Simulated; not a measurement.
# Tb chain started as a zigzag, moments started antiparallel: one chain at several levels of theory

Aim: how far do the period, the moment and the conductance of the Tb chain started as a zigzag, moments started antiparallel depend on the functional, the datasets and spin-orbit coupling, and at what cost?

Calculated with an electronic-structure code; DFT PBE, plane waves, PAW; relaxation of a chain's period, in the first sound run; inputs show where later runs differ.

Report form: the programs' logs are mostly left out.

In doubt: warnings of the run leave room for a lower electronic state (steps 2, 4, 6, 7), so energies may not be the lowest and differences between runs may mislead; a part-filled 4f shell, where there is one, can sit in one of many states, so energies may not be the lowest and differences between runs may mislead; derivatives with an open 4f shell can jump between states (steps 2, 4, 6), which bears on forces and vibrations.

### 1. Set-up

The cell holds 2 atoms: 2 Tb. Cell: a = 9.000 Å, b = 7.500 Å, c = 6.509 Å, α = 90.0°, β = 90.0°, γ = 90.0°. Vacuum lies along a and b. The structure's axis is c.

### 2. Relaxation of atoms and period, level PBE, functional PBE

Band widths follow the bond lengths, so the chain is relaxed first. The atoms and the third cell vector are free; the box across stays fixed as vacuum. Moments are seeded so that a magnetic state can form if it lies lower. A Fermi-Dirac smearing is set since the result may be a metal. The pressure printed is a third of the stress's trace over the whole box, vacuum included; only the stress along the axis is relaxed.

Input file input.yaml:

```yaml
crystal:
  lattice:
    - [9.0, 0.0, 0.0]
    - [0.0, 7.5, 0.0]
    - [0.0, 0.0, 6.5090896546]
  atoms:
    - { symbol: Tb, position: [0.403862657, 0.5, 0.0], spin: 6.0 }
    - { symbol: Tb, position: [0.596137343, 0.5, 0.5], spin: -6.0 }
magnetization:
  spin_polarized: true
kpoints:
  mp_grid: { grid: [1, 1, 13] }
scf:
  occupations: { method: fermi_dirac, width: 0.05 }
hamiltonian:
  xc: pbe
relax:
  cell: { fix: [a, b, alpha, beta, gamma] }
  max_steps: 60
```

Command:

```sh
> dft run input.yaml --threads 4 --pin off --max-ram 8192MiB --backend cpu --events-out ev --progress --plain --runs-dir out
```

It took 8.6 min on 4 threads of Arm Neoverse N1, shared host; peak memory 0.81 GiB; 29 min of CPU time.

Relaxation path:

```csv
step,energy less that of the first step (eV),largest force component (eV/Å),pressure (GPa),volume (Å³)
1,0.0000,0.2970,-0.13,439.36
2,-0.0559,0.2352,-0.19,433.39
3,-0.1294,0.0112,-0.32,419.78
4,-0.1983,0.0585,-0.40,397.81
5,-0.2687,0.1942,-0.53,376.37
6,-0.3972,0.1672,-0.57,354.99
7,-0.5482,0.1515,-0.60,333.43
8,-0.7152,0.1550,-0.61,311.98
9,-0.8964,0.1335,-0.58,290.59
10,-1.0827,0.0905,-0.51,269.40
11,-1.2436,0.0207,-0.27,247.88
12,-1.2734,0.0234,0.20,226.58
13,-1.1782,0.7000,0.53,235.23
14,-1.2857,0.0126,0.02,233.76
15,-1.2857,0.0058,0.02,233.76
16*,-1.3407,0.1405,-0.10,233.76
17,-1.3490,0.0072,0.06,232.99
18*,-1.3489,0.0072,0.06,232.99
```

Relaxation steps marked * repeat the geometry before them on a plane-wave basis chosen anew for their cell, so energy and pressure can jump there. Relaxation step 13 was tried and not accepted.

The run keeps the 4 symmetry operations that it works with, so distortions that break them were not tested.

```csv
cell as run,before,after,change
c (Å),6.509,3.452,-47.0 %
```

The atoms that moved most (Å, along periodic axes as changes of fractional coordinates times the final cell, across vacuum about the mean position):

```csv
atom,dx,dy,dz,length
Tb1,-0.601,0.000,0.000,0.601
Tb2,0.601,0.000,0.000,0.601
```

Final coordinates:

```xyz
2
Lattice="9.0000 0.0000 0.0000 0.0000 7.5000 0.0000 0.0000 0.0000 3.4518" Properties=species:S:1:pos:R:3
Tb    3.0338    3.7500    0.0000
Tb    5.9662    3.7500    1.7259
```

Numbers from this step:

```
energy at zero smearing    : -19883.7186 eV
absolute moment            : 12.68 μB
cell length along the wire : 3.452 Å
```

Site moment by atom:

```csv
atom,site moment (μB)
Tb1,5.93
Tb2,-5.93
```

The cell's length comes to 3.452 Å with an absolute moment of 12.68 μB a cell. That is -47 % against the start, more than a small adjustment.

The cell shrank by 47.0 % in its periodic edges. First to last step the energy falls by 1.349 eV, across changes of basis; the largest move, 0.60 Å, is that of Tb1 and 1 other atom alike.

### 3. The wire at its relaxed period, level PBE, k-mesh 1×1×24

This step: DFT PBE, plane waves, PAW; channels and complex bands of a perfect chain.

At the relaxed period the Bloch states of the perfect chain are found at each energy: those that move forward count the open channels, and those that decay describe how a disturbance dies away inside the wire itself. An energy step of 0.035 eV is under the 0.039 eV that the program asks for its thermal average at 300 K.

Input file input.yaml:

```yaml
crystal:
  lattice:
    - [9.0, 0.0, 0.0]
    - [0.0, 7.5, 0.0]
    - [0.0, 0.0, 3.4517628008]
  atoms:
    - { symbol: Tb, position: [0.337085695, 0.5, 0.0], spin: 5.93 }
    - { symbol: Tb, position: [0.662914305, 0.5, 0.5], spin: -5.93 }
magnetization:
  spin_polarized: true
kpoints:
  mp_grid: { grid: [1, 1, 24] }
  band_path: { path: ["Γ", Z], npoints: 60 }
scf:
  occupations: { method: fermi_dirac, width: 0.05 }
hamiltonian:
  xc: pbe
output:
  transmission:
    e_range: [-2, 2]
    de: 0.035
    kmesh: [1, 1]
    reduced_basis: true
    leads: [[0, 0]]
  dos: { projected: true, e_range: [-6, 4] }
  write_potential: true
  write_density: true
  volumetric_format: npy
  elf: true
```

Wall time 18 min (4 threads); peak memory 1.8 GiB.

Numbers from this step:

* energy at zero smearing: -19883.7176 eV
* absolute moment: 12.69 μB
* channels at the energy nearest the Fermi level, spin up: 2
* channels at the energy nearest the Fermi level, spin down: 2
* conductance of the lead as this run defines it: 1.891 G₀
* band gap: 0 eV

The open channels of the lead by energy, zero at the Fermi level:

```csv
energy (eV),spin up,spin down
-2.000,1,1
-1.790,1,1
-1.615,1,1
-1.405,2,2
-1.195,2,2
-0.985,2,2
-0.810,2,2
-0.600,1,1
-0.390,4,4
-0.215,4,4
-0.005,2,2
0.205,1,1
0.415,2,2
0.590,3,3
0.800,5,5
1.010,2,2
1.185,3,3
1.395,3,3
1.605,5,5
1.815,3,3
```

Spin up; the slowest values at each energy, most degenerate partners merged, listed up to 1.5 1/Å. Im kz of the slowest decaying states against energy, zero at the Fermi level:

```csv
energy (eV),decay 1 (Å⁻¹),decay 2 (Å⁻¹),decay 3 (Å⁻¹),decay 4 (Å⁻¹)
-2.000,0.243,0.533,0.568,0.634
-1.790,0.187,0.501,0.538,0.604
-1.615,0.118,0.470,0.510,0.577
-1.405,0.426,0.471,0.543,0.631
-1.195,0.372,0.425,0.508,0.597
-0.985,0.303,0.369,0.469,0.561
-0.810,0.220,0.310,0.433,0.528
-0.600,0.0707,0.207,0.386,0.486
-0.390,0.329,0.411,0.446,0.463
-0.215,0.130,0.264,0.399,0.446
-0.005,0.129,0.168,0.191,0.286
0.205,0.0983,0.111,0.127,0.136
0.415,0.0251,0.0402,0.0617,0.118
0.590,0.0181,0.182,0.190,0.375
0.800,0.0965,0.101,0.146,0.257
1.010,0.0546,0.102,0.180,0.186
1.185,0.172,0.182,0.198,0.376
1.395,0.130,0.170,0.213,0.398
1.605,0.0249,0.208,0.409,0.415
1.815,0.063,0.0653,0.112,0.326
```

Spin down; the slowest values at each energy, most degenerate partners merged, listed up to 1.5 1/Å. The Im kz of the slowest decaying states by energy, zero at the Fermi level:

```csv
energy (eV),decay 1 (Å⁻¹),decay 2 (Å⁻¹),decay 3 (Å⁻¹),decay 4 (Å⁻¹)
-2.0000,0.243,0.533,0.568,0.634
-1.7550,0.175,0.496,0.533,0.598
-1.5100,0.0302,0.449,0.491,0.561
-1.2650,0.392,0.441,0.520,0.609
-0.9850,0.303,0.369,0.469,0.561
-0.7400,0.169,0.281,0.418,0.515
-0.4950,0.0547,0.113,0.359,0.465
-0.2500,0.109,0.161,0.280,0.413
-0.0050,0.129,0.168,0.191,0.286
0.2400,0.0536,0.0927,0.109,0.183
0.4850,0.0557,0.155,0.168,0.396
0.7650,0.0370,0.0429,0.0655,0.165
1.0100,0.0546,0.102,0.180,0.186
1.2550,0.159,0.194,0.199,0.385
1.5000,0.0931,0.131,0.214,0.405
1.7450,0.0631,0.100,0.280,0.415
```

Electronic bands along the path, in eV, zero at the Fermi level:

```csv
point,up 18,up 19,up 20,up 21,down 18,down 19,down 20,down 21
Γ,-0.24,-0.13,0.13,0.15,-0.24,-0.13,0.13,0.15
halfway,-0.21,-0.13,0.12,0.27,-0.21,-0.13,0.12,0.27
Z,-0.33,-0.07,0.08,0.27,-0.33,-0.07,0.08,0.27
```

Spin density in the ca plane at fractional y = 0.500, with atoms of Tb within 0.2 Å of it.

Values in e/Å³, 24 rows by 14 columns, each cell a mean:
```
  0   0   0   0   0   0   0   0   0   0   0   0   0   0
  0   0   0   0   0   0   0   0   0   0   0   0   0   0
  0   0   0   0   0   0   0   0   0   0   0   0   0   0
  0   0   0   0   0   0   0   0   0   0   0   0   0   0
  0   0   0   0   0   0   0   0   0   0   0   0   0   0
  0   0   0   0   0   0   0   0   0   0   0   0   0   0
  0   0   0   0   0  -1  -3  -4  -2  -1   0   0   0   0
  0   0   0   0  -1  -4 -10 -14  -8  -3   0   0   0   0
  0   0   0   0  -1  -3  -7 -10  -6  -2   0   0   0   0
  0   0   0   0   0  -1  -1  -1  -1   0   0   0   0   0
  0   0   0   0   0   0   0   0   0   0   0   0   0   0
  0   0   0   0   0   0   0   0   0   0   0   0   0   0
  0   0   0   0   0   0   0   0   0   0   0   0   0   0
  0   0   0   0   0   0   0   0   0   0   0   0   0   0
  5   3   1   0   0   0   0   0   0   0   0   0   1   4
 15   9   3   1   0   0   0   0   0   0   0   1   4  10
  8   5   2   0   0   0   0   0   0   0   0   0   2   6
  1   1   0   0   0   0   0   0   0   0   0   0   0   1
  0   0   0   0   0   0   0   0   0   0   0   0   0   0
  0   0   0   0   0   0   0   0   0   0   0   0   0   0
  0   0   0   0   0   0   0   0   0   0   0   0   0   0
  0   0   0   0   0   0   0   0   0   0   0   0   0   0
  0   0   0   0   0   0   0   0   0   0   0   0   0   0
  0   0   0   0   0   0   0   0   0   0   0   0   0   0
```
Columns run along c (3.5 Å), rows up along a (9.0 Å). Atoms in or near the plane, at fractional coordinates: Tb at (0.00, 0.34), Tb at (0.50, 0.66).

Electrostatic potential energy in the ca plane at fractional y = 0.500, with atoms of Tb within 0.2 Å of it. With pseudopotentials it is smooth inside the atoms' cores, unlike the true potential.

Ten even steps from '_' (-59 eV) to '@' (4 eV), each cell a mean:
```
@@@@@@@@@@@@@@@@@@@@@@@@@@@@
@@@@@@@@@@@@@@@@@@@@@@@@@@@@
@@@@@@@@@@@@@@@@@@@@@@@@@@@@
@@@@@@@@@@@@@@@@@@@@@@@@@@@@
@@@@@@@@@@%%%%%%%%%%@@@@@@@@
@@@@@@%%##**++==++**%%%%@@@@
@@@@%%##==::..__..::++##%%@@
@@@@%%**::__________--**%%@@
@@@@%%**--________..==##%%@@
@@@@@@%%++--::..::==**%%@@@@
@@@@@@@@%%##****####%%@@@@@@
@@@@@@@@@@@@@@@@@@@@@@@@@@@@
%%%%%%@@@@@@@@@@@@@@@@@@%%%%
====**##%%@@@@@@@@@@%%##++==
____::++##%%@@@@@@%%##==..__
______--**%%@@@@@@%%**::____
____..==##%%@@@@@@%%**--..__
::--==##%%@@@@@@@@@@%%**==--
####%%%%@@@@@@@@@@@@@@%%####
@@@@@@@@@@@@@@@@@@@@@@@@@@@@
@@@@@@@@@@@@@@@@@@@@@@@@@@@@
@@@@@@@@@@@@@@@@@@@@@@@@@@@@
@@@@@@@@@@@@@@@@@@@@@@@@@@@@
@@@@@@@@@@@@@@@@@@@@@@@@@@@@
```
Columns run along c (3.5 Å; values clipped at the 3rd and 97th percentile), rows up along a (9.0 Å). Atoms in or near the plane, at fractional coordinates: Tb at (0.00, 0.34), Tb at (0.50, 0.66).

Valence density in the ca plane at fractional y = 0.500, with atoms of Tb within 0.2 Å of it. It is the smooth field of the valence electrons, not physical close to the nuclei.

Ten steps, logarithmic in the rise over the least value, from '_' (0 e/Å³) to '@' (22 e/Å³), each cell a mean:
```
____________________________
____________________________
____________________________
____________________________
__________..........________
______..::--======--::..____
____..::==**######++==::..__
__....--++##@@@@@@##++::....
__....--++##%%@@%%##==::....
__....::--++******==--......
__........::------::........
............................
::::......................::
++==--::......__......::--==
%%##**==::....__....::==**##
@@@@##++::....__....--++##@@
%%%%**==::..____....--++##%%
**++==--....______..::--==++
::::....______________..::::
____________________________
____________________________
____________________________
____________________________
____________________________
```
Columns run along c (3.5 Å), rows up along a (9.0 Å). Atoms in or near the plane, at fractional coordinates: Tb at (0.00, 0.34), Tb at (0.50, 0.66).

By hand: the program gives 2.1710 × 10^14 S/m² over the cell's cross-section of 67.50 Å² = 6.750 × 10^-19 m², so one cell conducts 1.465 × 10^-4 S. Divided by G0 = 2e²/h = 7.748 × 10^-5 S this is 1.89 G0, a resistance of 6.82 kΩ.

At the computed energy nearest the Fermi level there are 2 spin-up and 2 spin-down channels, and the thermal average gives 1.89 G₀.

### 4. The relaxed wire

This step: DFT RPBE, plane waves, PAW; relaxation of a chain's period.

The relaxation is repeated under another functional. RPBE strengthens the exchange enhancement and tends to longer, weaker bonds than PBE.

Input file input.yaml:

```yaml
crystal:
  lattice:
    - [9.0, 0.0, 0.0]
    - [0.0, 7.5, 0.0]
    - [0.0, 0.0, 6.5090896546]
  atoms:
    - { symbol: Tb, position: [0.403862657, 0.5, 0.0], spin: 6.0 }
    - { symbol: Tb, position: [0.596137343, 0.5, 0.5], spin: -6.0 }
magnetization:
  spin_polarized: true
kpoints:
  mp_grid: { grid: [1, 1, 13] }
scf:
  occupations: { method: fermi_dirac, width: 0.05 }
hamiltonian:
  xc: rpbe
relax:
  cell: { fix: [a, b, alpha, beta, gamma] }
  max_steps: 60
```

Elapsed: 8.5 min, on 4 threads; peak memory 0.8 GiB; 26 min of CPU time.

Step by step:

```csv
step,energy less that of the first step (eV),largest force component (eV/Å),pressure (GPa),volume (Å³)
1,0.0000,0.3684,-0.04,439.36
2,-0.0688,0.2734,-0.11,434.30
3,-0.1418,0.0497,-0.24,423.78
4,-0.1997,0.0375,-0.33,401.81
5,-0.2493,0.1344,-0.42,384.57
6,-0.3175,0.1667,-0.48,368.08
7,-0.4498,0.0573,-0.45,346.68
8,-0.5711,0.1849,-0.54,325.21
9,-0.7304,0.0981,-0.47,303.80
10,-0.8826,0.0088,-0.38,282.89
11,-1.0366,0.0946,-0.21,261.48
12,-1.1326,0.0621,0.08,240.06
13,-1.1327,0.0618,0.08,239.97
14,-1.1349,0.0076,0.07,238.03
15*,-1.1312,0.0072,0.05,238.03
```

Relaxation steps marked * repeat the geometry before them on a plane-wave basis chosen anew for their cell, so energy and pressure can jump there.

The run keeps the 4 symmetry operations that it works with, so distortions that break them were not tested.

```csv
cell as run,before,after,change
c (Å),6.509,3.526,-45.8 %
```

The atoms that moved most (Å, along periodic axes as changes of fractional coordinates times the final cell, across vacuum about the mean position):

```csv
atom,dx,dy,dz,length
Tb1,-0.709,0.000,0.000,0.709
Tb2,0.709,0.000,0.000,0.709
```

The relaxed structure:

```cif
data_structure
_symmetry_space_group_name_H-M 'P 1'
_symmetry_Int_Tables_number 1
_cell_length_a 9.0000
_cell_length_b 7.5000
_cell_length_c 3.5264
_cell_angle_alpha 90.000
_cell_angle_beta 90.000
_cell_angle_gamma 90.000
_cell_volume 238.03
loop_
_atom_site_label
_atom_site_type_symbol
_atom_site_fract_x
_atom_site_fract_y
_atom_site_fract_z
_atom_site_occupancy
Tb1 Tb 0.32510 0.50000 0.00000 1
Tb2 Tb 0.67490 0.50000 0.50000 1
```

The cell's length comes to 3.526 Å, +2.2 % against the first run, with an absolute moment of 12.95 μB a cell. That is -46 % against the start, more than a small adjustment.

The cell shrank by 45.8 % in its periodic edges. First to last step the energy falls by 1.131 eV, across changes of basis; the largest move, 0.71 Å, is that of Tb1 and 1 other atom alike.

### 5. The wire at its relaxed period, level RPBE, k-mesh 1×1×23

This step: DFT RPBE, plane waves, PAW; channels and complex bands of a perfect chain.

The channels are counted again under RPBE, at the period that it gave.

Input file input.yaml:

```yaml
crystal:
  lattice:
    - [9.0, 0.0, 0.0]
    - [0.0, 7.5, 0.0]
    - [0.0, 0.0, 3.5263658559]
  atoms:
    - { symbol: Tb, position: [0.325101454, 0.5, 0.0], spin: 5.96 }
    - { symbol: Tb, position: [0.674898546, 0.5, 0.5], spin: -5.96 }
magnetization:
  spin_polarized: true
kpoints:
  mp_grid: { grid: [1, 1, 23] }
  band_path: { path: ["Γ", Z], npoints: 60 }
scf:
  occupations: { method: fermi_dirac, width: 0.05 }
hamiltonian:
  xc: rpbe
output:
  transmission:
    e_range: [-2, 2]
    de: 0.035
    kmesh: [1, 1]
    reduced_basis: true
    leads: [[0, 0]]
  dos: { projected: true, e_range: [-6, 4] }
```

It took 18 min on 4 threads; peak memory 1.8 GiB.

The run was cut off at the time limit after its SCF cycle had converged; no result of it is taken.

The program's message: “Error: SIGTERM received: cancelled by the caller after 55 completed steps of the transmission, in an analysis behind the self-consistent cycle: that cycle's result was reported, and what else the deck …”

### 6. The relaxed wire

This step: DFT LDA, plane waves, PAW; relaxation of a chain's period.

The relaxation is repeated under another functional. LDA has no gradient terms and tends to overbind, so it marks the short end of the likely bond lengths.

input.yaml, the sections that differ from step 5:

```yaml
crystal:
  lattice:
    - [9.0, 0.0, 0.0]
    - [0.0, 7.5, 0.0]
    - [0.0, 0.0, 6.5090896546]
  atoms:
    - { symbol: Tb, position: [0.403862657, 0.5, 0.0], spin: 6.0 }
    - { symbol: Tb, position: [0.596137343, 0.5, 0.5], spin: -6.0 }
kpoints:
  mp_grid: { grid: [1, 1, 13] }
hamiltonian:
  xc: lda
relax:
  cell: { fix: [a, b, alpha, beta, gamma] }
  max_steps: 60
# magnetization, scf: as in step 5
# output: removed
```

The job ended after 5.4 min (4 threads; peak memory 0.73 GiB).

Relaxation path:

```csv
step,energy less that of the first step (eV),largest force component (eV/Å),pressure (GPa),volume (Å³)
1,0.0000,0.0523,-0.34,439.36
2,-0.0262,0.0739,-0.36,432.35
3,-0.1256,0.0121,-0.45,410.92
4,-0.1788,0.0495,-0.49,399.64
5,-0.2393,0.0670,-0.52,387.67
6,-0.3655,0.0474,-0.56,366.26
7,-0.5234,0.0078,-0.60,344.80
8,-0.7205,0.0604,-0.65,323.37
9,-0.9688,0.0885,-0.70,301.95
10,-1.2488,0.0150,-0.75,280.54
11,-1.5295,0.2087,-0.82,259.03
12,-1.7781,0.3131,-0.35,237.30
13,-1.9046,0.2429,-0.27,215.84
14,-1.9273,0.0460,-0.09,208.24
15,-1.9280,0.0005,-0.10,207.16
16*,-1.9250,0.0004,-0.12,207.16
```

Relaxation steps marked * repeat the geometry before them on a plane-wave basis chosen anew for their cell, so energy and pressure can jump there.

Forces are held to the 4 operations that the run works with; a distortion that breaks them can't arise in this run.

```csv
cell as run,before,after,change
c (Å),6.509,3.069,-52.8 %
```

The atoms that moved most (Å, along periodic axes as changes of fractional coordinates times the final cell, across vacuum about the mean position):

```csv
atom,dx,dy,dz,length
Tb1,-0.454,0.000,0.000,0.454
Tb2,0.454,0.000,0.000,0.454
```

Final coordinates:

```
Tb
1.0
     9.00000    0.00000    0.00000
     0.00000    7.50000    0.00000
     0.00000    0.00000    3.06907
Tb
2
Cartesian
  3.1804 3.7500 0.0000
  5.8196 3.7500 1.5345
```

The cell's length comes to 3.069 Å, -11.1 % against the first run, with an absolute moment of 12.44 μB a cell. That is -53 % against the start, more than a small adjustment.

### 7. Bands of the perfect wire, level LDA, k-mesh 1×1×27

This step: DFT LDA, plane waves, PAW; channels and complex bands of a perfect chain.

The channels are counted again under LDA, at the period that it gave.

Input file input.yaml:

```yaml
crystal:
  lattice:
    - [9.0, 0.0, 0.0]
    - [0.0, 7.5, 0.0]
    - [0.0, 0.0, 3.0690739996]
  atoms:
    - { symbol: Tb, position: [0.353374484, 0.5, 0.0], spin: 5.93 }
    - { symbol: Tb, position: [0.646625516, 0.5, 0.5], spin: -5.93 }
magnetization:
  spin_polarized: true
kpoints:
  mp_grid: { grid: [1, 1, 27] }
  band_path: { path: ["Γ", Z], npoints: 60 }
scf:
  occupations: { method: fermi_dirac, width: 0.05 }
hamiltonian:
  xc: lda
output:
  transmission:
    e_range: [-2, 2]
    de: 0.035
    kmesh: [1, 1]
    reduced_basis: true
    leads: [[0, 0]]
  dos: { projected: true, e_range: [-6, 4] }
```

Run time: 4.4 min. Hardware: 4 threads; peak memory 0.95 GiB.

The open channels of the lead by energy, zero at the Fermi level:

```csv
energy (eV),spin up,spin down
-2.00,1,1
-1.90,1,1
-1.79,1,1
-1.69,1,1
-1.58,2,2
-1.48,2,2
-1.37,2,2
-1.23,2,2
-1.12,2,2
-1.02,2,2
-0.92,2,2
-0.81,2,2
-0.70,3,3
-0.60,3,3
-0.49,4,4
-0.39,4,4
-0.28,3,3
-0.18,4,4
-0.07,1,1
-0.01,3,3
0.07,2,2
0.17,2,2
0.28,2,2
0.38,5,5
0.48,2,2
0.59,3,3
0.69,3,3
0.80,6,6
0.91,6,6
1.01,6,6
1.11,4,4
1.22,6,6
1.36,3,3
1.47,3,3
1.57,3,3
1.68,3,3
1.78,5,5
1.89,4,4
1.99,6,6
```

At the computed energy nearest the Fermi level there are 3 spin-up and 3 spin-down channels, and the thermal average gives 2.47 G₀.

[end of part 1 of 2]

[Logs are printed without paths, hosts, clocks, repeated set-up lines and the standing remarks that a program may print on its own settings, such as how far it seeks lower states.]

[Hosts, paths, dates, database ids (printed as entryN), source tags and the programs' standing remarks are cut or masked in the printed files.]
